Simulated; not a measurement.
# KLiB2 (built on the sites of a database entry of LiB), mode at q = (0, -0.5, 0) of 98.6i cm⁻¹, pattern of space group no. 26: energy from the parent against largest atomic shift, fitted and tested on a withheld row

System: KLiB2 (built on the sites of a database entry of LiB), mode at q = (0, -0.5, 0) of 98.6i cm⁻¹, pattern of space group no. 26, 2 Li, 2 K and 4 B in the cell. Cell as run: a = 3.165, b = 4.798, c = 8.310 Å, angles 90.0, 90.0, 90.0°, 8 atoms. From the study “KLiB2 (built on the sites of a database entry of LiB): following an unstable mode”.

Method: DFT PBE+D3(BJ), scalar-relativistic, plane waves, PAW. Settings shared by all rows: cutoff 420 eV, Methfessel-Paxton occupations, smearing width 0.15 eV. Each path keeps the symmetry of its pattern, so a lower phase may lie along a pattern not tried. A phonon run warned that its eigensolver left some bands unconverged in a pass. The starting cell was built on a prototype and not taken from a measurement, so the phase need not exist.

Computed values, one withheld:

```
largest atomic shift (Å)  energy from the parent (meV/atom)
                       0                               0.00
                    0.04                              -0.20
                    0.08                              -0.81
                    0.14                              -2.39
                    0.22                              -5.39
                    0.32                              -9.41
                    0.45                                  ?
                     0.6                              -0.13
```

**Question.** What energy from the parent should the row at largest atomic shift = 0.45 Å hold? Fit a suitable law to the other rows.

**Law.** Measured from the parent, where it is zero, the energy is expanded in even powers of the amplitude, as for a mode whose two signs are alike. In symbols, E = c2 u² + c4 u⁴ + c6 u⁶, with energy from the parent in meV/atom.

**Fit.** Least squares on 6 rows gives c2 = -128.946, c4 = 363.702 and c6 = -18.117.

```
largest atomic shift (Å)  computed     fit  computed − fit
                    0.04     -0.20  -0.205           0.005
                    0.08     -0.81  -0.810           0.000
                    0.14     -2.39  -2.388          -0.002
                    0.22     -5.39  -5.391           0.001
                    0.32     -9.41  -9.410           0.000
                     0.6     -0.13  -0.130           0.000
```

The quadratic term is negative, so the parent is unstable along this mode; the fit's minimum lies at u = 0.424 Å, 11.5 meV/atom down.

**Prediction.** At largest atomic shift = 0.45 Å the law predicts -11.348 meV/atom. The computed value is -11.33 meV/atom, 0.018 above the prediction (0.2 % of it). The row lies between fitted rows, so this is an interpolation. The miss is 7.4 times the rms residual of the fit, 0.002.

Measured cost of this study's runs, whether or not they are used above (PBE+D3(BJ), KLiB2, cutoff 420 eV), all on 8 threads of Arm Neoverse V2, shared host:

| run | atoms | k-mesh | q-mesh | runs | wall time |
| --- | --- | --- | --- | --- | --- |
| SCF | 4 | 6×6×6 | – | 1 | 0.52 s |
| cell relaxation | 4 | 6×6×6 | – | 1 | 3.7 s |
| cell relaxation | 4 | 9×9×12 | – | 1 | 4 s |
| cell relaxation | 4 | 10×10×12 | – | 1 | 2.5 s |
| DFPT phonons | 4 | 10×10×12 | – | 1 | 27 s |
| DFPT phonons | 4 | 10×10×12 | 2×2×4 | 1 | 2.9 min |
| SCF | 8 | 10×6×4 | – | 9 | 2.4 to 4 s each |

[Logs are printed without paths, hosts, clocks, repeated set-up lines and the standing remarks that a program may print on its own settings, such as how far it seeks lower states.]

[Hosts, paths, dates, database ids (printed as entryN), source tags and the programs' standing remarks are cut or masked in the printed files.]
